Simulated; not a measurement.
## The puckered GeS bilayer (AB) between two gates

Aim: screening and gap of the neutral puckered GeS bilayer (AB) between oppositely charged gates.

Method: plane-wave DFT, PBE-D3(BJ), built-in PAW.

### Step 1. Starting point

The cell holds 8 atoms: 4 Ge and 4 S. Its edges and angles: a = 4.470 Å, b = 3.670 Å, c = 46.780 Å, α = 90.0°, β = 90.0°, γ = 90.0°. Regions: layer 1: puckered GeS, 4 atoms (2 Ge and 2 S); layer 2: puckered GeS, 4 atoms (2 Ge and 2 S). Vacuum lies along c.

### Step 2. Relaxing the slab

The starting cell is a guess, so the in-plane lattice and the atoms are relaxed first, with the slab cut off from its images along the normal.

Contents of input.yaml:

```yaml
crystal:
  lattice:
    - [4.47, 0.0, 0.0]
    - [0.0, 3.67, 0.0]
    - [0.0, 0.0, 46.7799999985]
  atoms:
    - { symbol: Ge, position: [0.06, 0.0, 0.4157759727] }
    - { symbol: S, position: [0.44, 0.5, 0.4179136383] }
    - { symbol: S, position: [0.94, 0.0, 0.4657973493] }
    - { symbol: Ge, position: [0.56, 0.5, 0.467935015] }
    - { symbol: Ge, position: [0.06, 0.5, 0.532064985] }
    - { symbol: S, position: [0.44, 0.0, 0.5342026507] }
    - { symbol: S, position: [0.94, 0.5, 0.5820863617] }
    - { symbol: Ge, position: [0.56, 0.0, 0.5842240273] }
  periodic: [true, true, false]
kpoints:
  mp_grid: { grid: [8, 8, 1] }
hamiltonian:
  xc: pbe
  dispersion: d3bj
scf:
  occupations: { method: fermi_dirac, width: 0.05 }
  convergence: { dr2_threshold: 1.0e-09 }
relax:
  f_tol: 0.004
  max_steps: 90
  cell: {}
output:
  write_potential: true
  write_density: true
  volumetric_format: npy
```

Started as:

```console
$ dft run input.yaml --threads 4 --pin off --max-ram 8192MiB --backend cpu --events-out ev --progress --plain --runs-dir out
```

Numbers of over 12 decimals in the logs are rounded to 6 here.

Log:

```text
Warning: relax.cell: scf.convergence.dr2_threshold = 1e-9 eV is looser than the 2.50238978395e-10 eV advised for a relaxation that steers and ends on the stress (1e-10 eV for each atom of the cell: 8, times the square of relax.cell.stress_2d_tol = 0.05 N/m over 17.9 Å (the atoms' height at the walk's start and 5 Å past either face), 2.796e-2 GPa, over a crystal's default 0.05). What an SCF threshold leaves in a stress goes as its square root, and in the free energy as the threshold itself, and one threshold admits the most on a small cell: [figures from the program's tests cut] Set scf.convergence.dr2_threshold to 2.50238978395e-10 eV or tighter. [rest of the remark cut]
Engine: dft, x86_64-unknown-linux-gnu
Pseudopotentials: kind: paw
Pseudopotential: Ge, paw, valence charge 14, recommended cutoff 420 eV (normal), Ge.paw
Pseudopotential: S, paw, valence charge 6, recommended cutoff 420 eV (normal), S.paw
Functional definition: PBE
  parameter kappa = 0.804
  parameter beta = 0.066725
  exchange = pbe_x(kappa = kappa, mu = beta*pi^2/3)
  correlation = pbe_c(beta = beta)
Crystal: 8 atoms, lattice volume = 767.421 Å³
Basis set: ecut = 420 eV, 15055 PW (Γ), exchange–correlation on 60×50×640 points (8 copies of the dense FFT grid, shifted against one another)
Bands: 48, of which v1, the nominal top of the filled ones, is band 40 counted from 1 (39 counted from 0)
Symmetry: 4 space group operations
Space group: Pmc21 (ITA 26), of the structure as read, at distance tolerance 9.2e-5 Å
k-points: 25 of 64 (time reversal used)
Non-local potential: Ge, projectors of the file, l = 0: 2, l = 1: 2, l = 2: 3, l = 3: 1
Non-local potential: S, projectors of the file, l = 0: 2, l = 1: 2, l = 2: 2
PAW form: soft (Blöchl's): semilocal exchange-correlation on the pseudo side does not see the compensation charge
PAW one-centre angular grid: Ge, 590 points (default); XC on 64 Gauss nodes
PAW one-centre angular grid: S, 110 points (default); XC on 64 Gauss nodes
Initial density: superposition of atomic densities (neutral atoms: chi_scale 0, normalization atom), corrected by the library's trained network
Initial wavefunctions: pseudopotential atomic-orbital guess
Functional: x = pbe(κ = 0.804, μ = 0.219515), c = pbe(β = 0.066725)
SCF iter   1: F=—  HF=-20792.232144 eV  |F-HF|=—  |Δ(HF+E_count)|=         —  Δρ=1.04e-3  dr2=2.11e-2  ethr=1.77e-3  ⟨swp⟩=9.6  Hψ=5565  notcnv=0
preconditioner: auto → Resta (q_TF=auto, 1.872 Å⁻¹)  ε∞=2.0  [insulator: Δε(μ)=1.453 eV  Ē_g=8.624 eV  σ=0.050 eV  W_gap=1.00  n_scr=86 (ndim 8)  ℏωp=8.5 eV  f_vac=0.746  D(μ)=0.00/eV (n_scr^D=0)  ε∞_Penn≈2.0  vacuum switching on, ρ_ref=5.4e-3 e/Å³]
SCF iter   2: F=—  HF=-20792.228825 eV  |F-HF|=—  |Δ(HF+E_count)|=   3.32e-3  Δρ=6.04e-4  dr2=1.67e-2  ethr=2.64e-5  ⟨swp⟩=4.0  Hψ=3512  notcnv=0  defer=56
SCF iter   3: F=—  HF=-20792.227252 eV  |F-HF|=—  |Δ(HF+E_count)|=   1.57e-3  Δρ=3.60e-4  dr2=1.98e-3  ethr=2.09e-5  ⟨swp⟩=2.0  Hψ=1483  notcnv=0  defer=56
SCF iter   4: F=—  HF=-20792.227553 eV  |F-HF|=—  |Δ(HF+E_count)|=   3.00e-4  Δρ=1.45e-4  dr2=2.05e-4  ethr=2.48e-6  ⟨swp⟩=3.2  Hψ=2202  notcnv=0  defer=56
SCF iter   5: F=—  HF=-20792.227640 eV  |F-HF|=—  |Δ(HF+E_count)|=   8.68e-5  Δρ=4.48e-5  dr2=1.96e-5  ethr=2.57e-7  ⟨swp⟩=3.4  Hψ=2482  notcnv=0  defer=56
SCF iter   6: F=—  HF=-20792.227787 eV  |F-HF|=—  |Δ(HF+E_count)|=   1.48e-4  Δρ=1.17e-5  dr2=1.15e-6  ethr=2.46e-8  ⟨swp⟩=2.7  Hψ=1931  notcnv=0  defer=56
SCF iter   7: F=—  HF=-20792.227693 eV  |F-HF|=—  |Δ(HF+E_count)|=   9.48e-5  Δρ=4.27e-6  dr2=1.52e-7  ethr=1.43e-9  ⟨swp⟩=2.9  Hψ=2338  notcnv=0  defer=56
SCF iter   8: F=—  HF=-20792.227693 eV  |F-HF|=—  |Δ(HF+E_count)|=   1.14e-7  Δρ=1.07e-6  dr2=1.35e-8  ethr=1.90e-10  ⟨swp⟩=2.9  Hψ=2363  notcnv=0  defer=56
SCF iter   9: F=-20792.227693 eV  HF=-20792.227693 eV  |F-HF|=1.72e-9  |Δ(HF+E_count)|=   1.58e-8  Δρ=2.85e-7  dr2=8.65e-10  ethr=1.25e-12  ⟨swp⟩=8.1  Hψ=9598  notcnv=0
SCF 1 converged in 9 iterations: F = -20792.227693 eV  dr2 = 8.65e-10
  greatest PAW one-centre occupation: 0.998 electrons in one spin orbital (limit 2), on the Ge atom at site 4 (counted from 0), in its partial waves of l = 2
relax step   1: F+E_penalty+E_count = -20792.22769264 eV  Δ(F+E_penalty+E_count) = +0.000e0 eV  max|allowed force component| = 2.567e-1 eV/Å  Δτ_max = 0.0000 Å  P = -2.226 N/m  Ω = 767.421 Å³  fix = [c, alpha, beta]  reactions: c +0.000 N/m  (9 SCF iters, accepted)
Crystal: 8 atoms, lattice volume = 748.529 Å³
Basis set: ecut = 420 eV, 14703 PW (Γ), exchange–correlation on 60×50×640 points (8 copies of the dense FFT grid, shifted against one another)
Initial density: handed on by an earlier stage of this run
Initial wavefunctions: those handed on with the density
iter 1 solved again at ethr=1.35e-4 eV; its pass at ethr=3.10e-3 eV (dr2=1.08e-1 eV) is discarded
SCF iter   1: F=—  HF=-20792.278293 eV  |F-HF|=—  |Δ(HF+E_count)|=         —  Δρ=4.62e-3  dr2=1.09e-1  ethr=1.35e-4  ⟨swp⟩=2.1  Hψ=7261  notcnv=0
preconditioner: auto → Resta (q_TF=auto, 1.879 Å⁻¹)  ε∞=1.5  [insulator: Δε(μ)=1.395 eV  Ē_g=18.043 eV  σ=0.050 eV  W_gap=1.00  n_scr=86 (ndim 8)  ℏωp=12.1 eV  f_vac=0.753  D(μ)=0.00/eV (n_scr^D=0)  ε∞_Penn≈1.5  vacuum switching on, ρ_ref=2.4e-2 e/Å³]
SCF iter   2: F=—  HF=-20792.269245 eV  |F-HF|=—  |Δ(HF+E_count)|=   9.05e-3  Δρ=2.29e-3  dr2=4.16e-2  ethr=1.35e-4  ⟨swp⟩=3.0  Hψ=1778  notcnv=0
SCF iter   3: F=—  HF=-20792.280967 eV  |F-HF|=—  |Δ(HF+E_count)|=   1.17e-2  Δρ=1.65e-3  dr2=1.16e-1  ethr=5.20e-5  ⟨swp⟩=4.4  Hψ=2492  notcnv=0  recentre
SCF iter   4: F=—  HF=-20792.267756 eV  |F-HF|=—  |Δ(HF+E_count)|=   1.32e-2  Δρ=3.33e-4  dr2=9.86e-4  ethr=5.20e-5  ⟨swp⟩=3.2  Hψ=1823  notcnv=0  defer=13
SCF iter   5: F=—  HF=-20792.267772 eV  |F-HF|=—  |Δ(HF+E_count)|=   1.57e-5  Δρ=1.17e-4  dr2=7.71e-5  ethr=1.23e-6  ⟨swp⟩=3.3  Hψ=2499  notcnv=0  defer=9
SCF iter   6: F=—  HF=-20792.267861 eV  |F-HF|=—  |Δ(HF+E_count)|=   8.92e-5  Δρ=3.46e-5  dr2=6.88e-6  ethr=9.64e-8  ⟨swp⟩=3.9  Hψ=2686  notcnv=0  defer=9
SCF iter   7: F=—  HF=-20792.267765 eV  |F-HF|=—  |Δ(HF+E_count)|=   9.57e-5  Δρ=8.79e-6  dr2=4.34e-7  ethr=8.60e-9  ⟨swp⟩=3.3  Hψ=2132  notcnv=0  defer=9
SCF iter   8: F=—  HF=-20792.267766 eV  |F-HF|=—  |Δ(HF+E_count)|=   2.35e-7  Δρ=2.70e-6  dr2=5.80e-8  ethr=5.42e-10  ⟨swp⟩=3.2  Hψ=2388  notcnv=0  defer=9
SCF iter   9: F=—  HF=-20792.267766 eV  |F-HF|=—  |Δ(HF+E_count)|=   1.59e-8  Δρ=8.55e-7  dr2=3.64e-9  ethr=7.25e-11  ⟨swp⟩=2.9  Hψ=1960  notcnv=0  defer=9
[...]
relax step   6: F+E_penalty+E_count = -20792.31767582 eV  Δ(F+E_penalty+E_count) = -8.641e-4 eV  max|allowed force component| = 8.448e-2 eV/Å  Δτ_max = 0.0487 Å  P = -0.471 N/m  Ω = 744.733 Å³  energy of the carried Pulay correction = +5.897e-4 eV  fix = [c, alpha, beta]  reactions: c +0.000 N/m  (9 SCF iters, accepted)
[...]
relax step   7: F+E_penalty+E_count = -20792.31982596 eV  Δ(F+E_penalty+E_count) = -2.150e-3 eV  max|allowed force component| = 1.094e-2 eV/Å  Δτ_max = 0.0162 Å  P = +0.196 N/m  Ω = 740.646 Å³  energy of the carried Pulay correction = +6.979e-4 eV  fix = [c, alpha, beta]  reactions: c +0.000 N/m  (8 SCF iters, accepted)
[...]
relax step   8: F+E_penalty+E_count = -20792.32014844 eV  Δ(F+E_penalty+E_count) = -3.225e-4 eV  max|allowed force component| = 3.225e-3 eV/Å  Δτ_max = 0.0041 Å  P = +0.021 N/m  Ω = 742.033 Å³  energy of the carried Pulay correction = +6.611e-4 eV  fix = [c, alpha, beta]  reactions: c +0.000 N/m  (7 SCF iters, accepted)
Initial wavefunctions: pseudopotential atomic-orbital guess (no wavefunctions were taken with the density)
iter 1 solved again at ethr=3.31e-7 eV; its pass at ethr=3.10e-3 eV (dr2=2.65e-4 eV) is discarded
SCF iter   1: F=—  HF=-20792.314366 eV  |F-HF|=—  |Δ(HF+E_count)|=         —  Δρ=9.95e-5  dr2=1.78e-6  ethr=3.31e-7  ⟨swp⟩=5.1  Hψ=10066  notcnv=0
preconditioner: auto → Resta (q_TF=auto, 1.882 Å⁻¹)  ε∞=2.0  [insulator: Δε(μ)=1.424 eV  Ē_g=8.711 eV  σ=0.050 eV  W_gap=1.00  n_scr=84 (ndim 8)  ℏωp=8.6 eV  f_vac=0.747  D(μ)=0.00/eV (n_scr^D=0)  ε∞_Penn≈2.0  vacuum switching on, ρ_ref=5.5e-3 e/Å³]
SCF iter   2: F=—  HF=-20792.317586 eV  |F-HF|=—  |Δ(HF+E_count)|=   3.22e-3  Δρ=5.01e-5  dr2=5.53e-7  ethr=2.22e-9  ⟨swp⟩=3.9  Hψ=2870  notcnv=0
SCF iter   3: F=—  HF=-20792.319314 eV  |F-HF|=—  |Δ(HF+E_count)|=   1.73e-3  Δρ=9.56e-6  dr2=4.24e-7  ethr=6.91e-10  ⟨swp⟩=3.2  Hψ=2008  notcnv=0
SCF iter   4: F=—  HF=-20792.319434 eV  |F-HF|=—  |Δ(HF+E_count)|=   1.20e-4  Δρ=3.79e-6  dr2=1.36e-7  ethr=5.29e-10  ⟨swp⟩=2.8  Hψ=1548  notcnv=0
SCF iter   5: F=—  HF=-20792.319469 eV  |F-HF|=—  |Δ(HF+E_count)|=   3.53e-5  Δρ=8.71e-7  dr2=4.94e-9  ethr=1.70e-10  ⟨swp⟩=2.7  Hψ=1580  notcnv=0
SCF iter   6: F=-20792.319474 eV  HF=-20792.319473 eV  |F-HF|=3.30e-7  |Δ(HF+E_count)|=   4.44e-6  Δρ=1.98e-7  dr2=1.85e-10  ethr=1.25e-12  ⟨swp⟩=12.7  Hψ=9952  notcnv=0
WARN: dispersion: an atom stands within reach of a switch of its C6 between two reference coordination numbers of its element: through that C6 alone, e_disp changes by 0.025 eV or more while the distances to its neighbours run over a stretch of 0.05 Å that contains this geometry (sites counted from 0 in the run's list of atoms or, in a supercell that it derives, in that cell's: here a list of 8) — site 3 (Ge): coordination number 3.302 (about 3.11 to 3.49 with every neighbour 0.05 Å farther or nearer), switch near 3.408 between the references 2.919 (weight 0.69) and 3.897 (weight 0.30), e_disp changing by some 0.03 eV; [rest of the remark cut]
SCF 9 converged in 6 iterations: F = -20792.319474 eV  dr2 = 1.85e-10
relax step   9: F+E_penalty+E_count = -20792.31947378 eV  Δ(F+E_penalty+E_count) = +6.747e-4 eV  max|allowed force component| = 3.235e-3 eV/Å  Δτ_max = 0.0000 Å  P = +0.022 N/m  Ω = 742.033 Å³  fix = [c, alpha, beta]  reactions: c +0.000 N/m  stress off target by 3.98e-2 N/m on what of the cell is left free  SCF on the basis re-selected at this cell (its energy is not comparable with the rows above)  (6 SCF iters)
basis re-selected at this cell: Δ(F+E_penalty+E_count) = +6.747e-4 eV, ΔP = +0.001 N/m vs the last step (what re-selecting the basis moved, of the pressure what is left beyond the Pulay correction that the steps carried, after the strain that the cell walked since its last selection, with what the two solves' SCF thresholds leave and, on support functions, any second-order correction that the steps lacked; it is no m [...]
WARN: The input density's exchange-correlation potential varies sharply where the density is thin. Do not read a vacuum level from v_tot or v_xc, or from such a field of the output density. On a cell that repeats whose density bears no net charge and no dipole along the vacuum's axis use v_es (v_loc + v_h of the components); under efield.dipole_correction with no amplitude use v_es + v_field, which holds any external [...]
dispersion: the relaxed geometry stands within reach of a switch of an atom's C6, across which e_disp changes (each atom's share, over what another start of this relaxation can change, by strains that relax.cell.fix and crystal.periodic leave, which move a neighbour at the mean distance by 0.05 Å at the most, and each atom moved with its periodic images by 0.025 Å at the most, and none along a coordinate that relax.c [...]
SCF converged after 6 iterations
Free energy (F): -20792.319474 eV
Harris-Foulkes:  -20792.319473 eV  (|F-HF|=3.30e-7)
Internal energy: -20792.319474 eV  (E = F + TS)
E sigma→0 (E₀):  -20792.319474 eV
Entropy (-TS):   -0.000000 eV (-0.000 meV/atom)
Fermi energy:    -4.179368 eV
--- Per-component energies (eV) ---
  E_band       = -1582.812755
  E_kinetic    = 862.192018
  E_local      = -311728.222258  (includes V_loc(G=0)·N_el)
  E_nonlocal   = 1771.155004
  E_hartree    = 154675.227286
  E_xc         = -688.126194
  E_vxc        = -603.614148  (∫ρ·V_xc dr)
  E_paw        = -10460.790121  (= ΣΔE_a)
  E_vpaw       = -1234.781940  (= ΣTr[D̂ρ^β])
  E_aug_tail   = 0.001272  (compensation charges beyond the density's cutoff)
  E_ewald      = 144778.413465
  E_disp       = -2.169946  (pairwise vdW)
  E_smearing   = -0.000000  (= −TS)
  E_closure    = 0.000000  (closes the sum)
  Σ components = -20792.319474   (vs F -20792.319474, Δ=0.00e0)
--- Forces (eV/Å), atoms counted from 1 ---
  atom   1  Ge    -0.00248626     0.00000000    -0.00062725
  atom   2  S      0.00323459     0.00000000     0.00032078
  atom   3  S      0.00246768     0.00000000     0.00131976
  atom   4  Ge    -0.00321600     0.00000000    -0.00102777
  atom   5  Ge    -0.00321600     0.00000000     0.00102777
  atom   6  S      0.00246768     0.00000000    -0.00131976
  atom   7  S      0.00323459     0.00000000    -0.00032078
  atom   8  Ge    -0.00248626     0.00000000     0.00062725
  max |Σ_I F_I| component: 2.58e-9 eV/Å
--- 2D stress c σ (N/m, compression-positive) ---
        0.004854       0.000000       0.000000
        0.000000       0.039842       0.000000
        0.000000       0.000000       0.000000
  P = ½ c Tr σ = 0.0223 N/m
--- Band table (eV; the first three rows and the last of 25) ---
  k-point 0: bands = [... 36 lower, -6.5359, -6.4627, -5.2839, -4.9039, -3.4793, -2.2824, -2.0928, -2.0731, ... 4 higher]
  k-point 1: bands = [... 36 lower, -6.3934, -6.2092, -5.3009, -5.0120, -3.3679, -2.2241, -1.7118, -1.5850, ... 4 higher]
  k-point 2: bands = [... 36 lower, -6.0366, -5.9331, -5.4541, -5.4420, -3.0282, -2.8337, -2.6615, -1.9349, ... 4 higher]
  k-point 24: bands = [... 36 lower, -6.3580, -6.3580, -6.3309, -6.3309, -1.6265, -1.6265, -1.4790, -1.4790, ... 4 higher]
  the weakly bound empty levels are not read free of the cell's end (no_gap_told)
--- Relaxed structure (8 steps of the walk, 7 accepted, 1 SCFs on fresh bases) ---
  F+E_penalty+E_count = -20792.31947378 eV   max|allowed force component| = 3.235e-3 eV/Å   (the final SCF, on the basis selected at the relaxed cell)
  cell:  # Å, volume = 742.0327 Å³
    - [4.295040, 0.0, 0.0]
    - [0.0, 3.693138, 0.0]
    - [0.0, 0.0, 46.7799999985]
  atoms:
    - { symbol: Ge, position: [0.058411, 0, 0.414838] }
    - { symbol: S, position: [0.438297, 0.5, 0.419735] }
    - { symbol: S, position: [0.940936, 0, 0.465308] }
    - { symbol: Ge, position: [0.562357, 0.5, 0.470519] }
    - { symbol: Ge, position: [0.062357, 0.5, 0.529481] }
    - { symbol: S, position: [0.440936, 0, 0.534692] }
    - { symbol: S, position: [0.938297, 0.5, 0.580265] }
    - { symbol: Ge, position: [0.558411, 0, 0.585162] }
```

Wall time 58 s (4 threads of AMD EPYC 9R45, shared host); peak memory 1.5 GiB.

The steps of the relaxation:

```csv
step,energy less that of the first step (eV),largest force component (eV/Å),volume (Å³)
1,0.0000,0.2567,767.42
2,-0.0401,0.1555,748.53
3,-0.0720,0.1296,750.27
4,-0.0697,0.1916,747.08
5,-0.0891,0.0458,746.28
6,-0.0900,0.0845,744.73
7,-0.0921,0.0109,740.65
8,-0.0925,0.0032,742.03
9*,-0.0918,0.0032,742.03
```

Relaxation steps marked * repeat the geometry before them on a plane-wave basis chosen anew for their cell, so energy and pressure can jump there. Relaxation step 4 was tried and not accepted.

The run keeps the 4 symmetry operations that it works with, so distortions that break them were not tested.

```csv
cell as run,before,after,change
a (Å),4.470,4.295,-3.9 %
b (Å),3.670,3.693,+0.6 %
```

The atoms that moved most (Å, along periodic axes as changes of fractional coordinates times the final cell, across vacuum about the mean position):

```csv
atom,dx,dy,dz,length
Ge4,0.010,0.000,0.121,0.121
Ge5,0.010,0.000,-0.121,0.121
S2,-0.007,0.000,0.085,0.086
S7,-0.007,0.000,-0.085,0.086
Ge8,-0.007,0.000,0.044,0.044
Ge1,-0.007,0.000,-0.044,0.044
S3,0.004,0.000,-0.023,0.023
S6,0.004,0.000,0.023,0.023
```

The relaxed structure:

```cif
data_structure
_symmetry_space_group_name_H-M 'P 1'
_symmetry_Int_Tables_number 1
_cell_length_a 4.2950
_cell_length_b 3.6931
_cell_length_c 46.7800
_cell_angle_alpha 90.000
_cell_angle_beta 90.000
_cell_angle_gamma 90.000
_cell_volume 742.03
loop_
_atom_site_label
_atom_site_type_symbol
_atom_site_fract_x
_atom_site_fract_y
_atom_site_fract_z
_atom_site_occupancy
Ge1 Ge 0.05841 0.00000 0.41484 1
S2 S 0.43830 0.50000 0.41974 1
S3 S 0.94094 0.00000 0.46531 1
Ge4 Ge 0.56236 0.50000 0.47052 1
Ge5 Ge 0.06236 0.50000 0.52948 1
S6 S 0.44094 0.00000 0.53469 1
S7 S 0.93830 0.50000 0.58026 1
Ge8 Ge 0.55841 0.00000 0.58516 1
```

The lattice constant a goes from 4.470 to 4.295 Å.

[end of part 1 of 3]

[Logs are printed without paths, hosts, clocks, repeated set-up lines and the standing remarks that a program may print on its own settings, such as how far it seeks lower states.]

[Hosts, paths, dates, database ids (printed as entryN), source tags and the programs' standing remarks are cut or masked in the printed files.]

[Maps of the electrostatic potential energy from the program leave out the sawtooth potential of an applied field or a dipole correction, so their vacuum need not be flat; planar profiles and work functions include it.]
